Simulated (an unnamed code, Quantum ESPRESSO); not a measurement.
# Eigensolvers and mixing on 7 sheets

Which solver and mixing reach self-consistency fastest, and is one choice best everywhere?

**Method.** Quantum ESPRESSO 7.5, PBE; structures as built, not relaxed; open boundaries by ESM (bc1). The level is the vacuum level over the Fermi level, or over the highest filled level of the mesh where there is a gap. The pseudopotential set stands with each system; sheets are single layers. Threshold 1e-7 Ry, at most 80 iterations. Times are set against the first row on the same system and host. The systems: 1T-PtTe2 [GBRV]; 1T-SnO2 [GBRV]; 1T-TiO2 [SG15]; 1T-TiSe2 [PseudoDojo]; 2H-CrTe2 [SG15]; 2H-WS2 [PseudoDojo]; 2H-WSe2 [SG15].

Results:

```
                           diagonalization, mixing  converged on  median iterations  median time over the first row's         range  fastest on
       david, local-TF mixing, beta 0.4, history 8        7 of 7                 24                              1.00          1.00           0
          david, plain mixing, beta 0.4, history 8        7 of 7                 21                              0.79  0.68 to 1.05           1
          david, plain mixing, beta 0.7, history 8        7 of 7                 18                              0.73  0.62 to 0.93           3
             david, TF mixing, beta 0.4, history 8        7 of 7                 37                              1.16  0.83 to 1.36           0
       david, local-TF mixing, beta 0.7, history 8        7 of 7                 18                              0.86  0.70 to 1.16           0
       david, local-TF mixing, beta 0.2, history 8        7 of 7                 31                              1.29  1.01 to 1.51           0
       david, local-TF mixing, beta 0.4, history 4        7 of 7                 21                              0.90  0.79 to 1.15           0
          cg, local-TF mixing, beta 0.4, history 8        7 of 7                 15                              0.70  0.60 to 1.05           3
        paro, local-TF mixing, beta 0.4, history 8        7 of 7                 13                              1.25  0.84 to 2.19           0
rmm-davidson, local-TF mixing, beta 0.4, history 8        7 of 7                 20                              0.83  0.66 to 1.16           0
```

**Reading.** The lowest median time belongs to cg, local-TF mixing, beta 0.4, history 8 (0.70), the fewest iterations to paro, local-TF mixing, beta 0.4, history 8 (13). No choice wins everywhere: 3 different ones are fastest on some system. All choices in the table converged on all systems.

**Limits.** Small cells on four cores; large or magnetic cells can rank the choices otherwise. Times come from shared hosts, so differences under some 20 % mean little. Magnetic sheets, graphene and its kin, series that mix a Fermi level with a valence top, and 2H sheets in mesh series are left out of these tables, since their level hangs on where the mesh or the smearing puts the zero.

Measured cost of this study's runs, whether or not they are used above (Quantum ESPRESSO's pw.x, SCF, PBE, 3 atoms), on shared hosts:

| formula | k-mesh | cutoff | hardware | runs | wall time |
| --- | --- | --- | --- | --- | --- |
| Te2Pt | 6×6×1 | 40 Ry | 4 MPI ranks of Arm Neoverse V1 | 10 | 13 to 25 s each |
| SnO2 | 12×12×1 | 40 Ry | 4 MPI ranks of Arm Neoverse V1 | 10 | 16 to 56 s each |
| TiO2 | 12×12×1 | 60 Ry | 4 MPI ranks of Arm Neoverse V2 | 10 | 29 to 55 s each |
| TiSe2 | 12×12×1 | 78 Ry | 4 MPI ranks of Intel Xeon Platinum 8259CL at 2.50GHz (Skylake/Cascade Lake) | 10 | 1.7 to 3.7 min each |
| CrTe2 | 6×6×1 | 60 Ry | 4 MPI ranks of Arm Neoverse V1 | 10 | 39 to 84 s each |
| WS2 | 12×12×1 | 62 Ry | 4 MPI ranks of Arm Neoverse V2 | 10 | 28 to 61 s each |
| WSe2 | 12×12×1 | 60 Ry | 4 MPI ranks of Arm Neoverse V2 | 10 | 51 to 94 s each |

[Logs are printed without paths, hosts, clocks, repeated set-up lines and the standing remarks that a program may print on its own settings, such as how far it seeks lower states.]
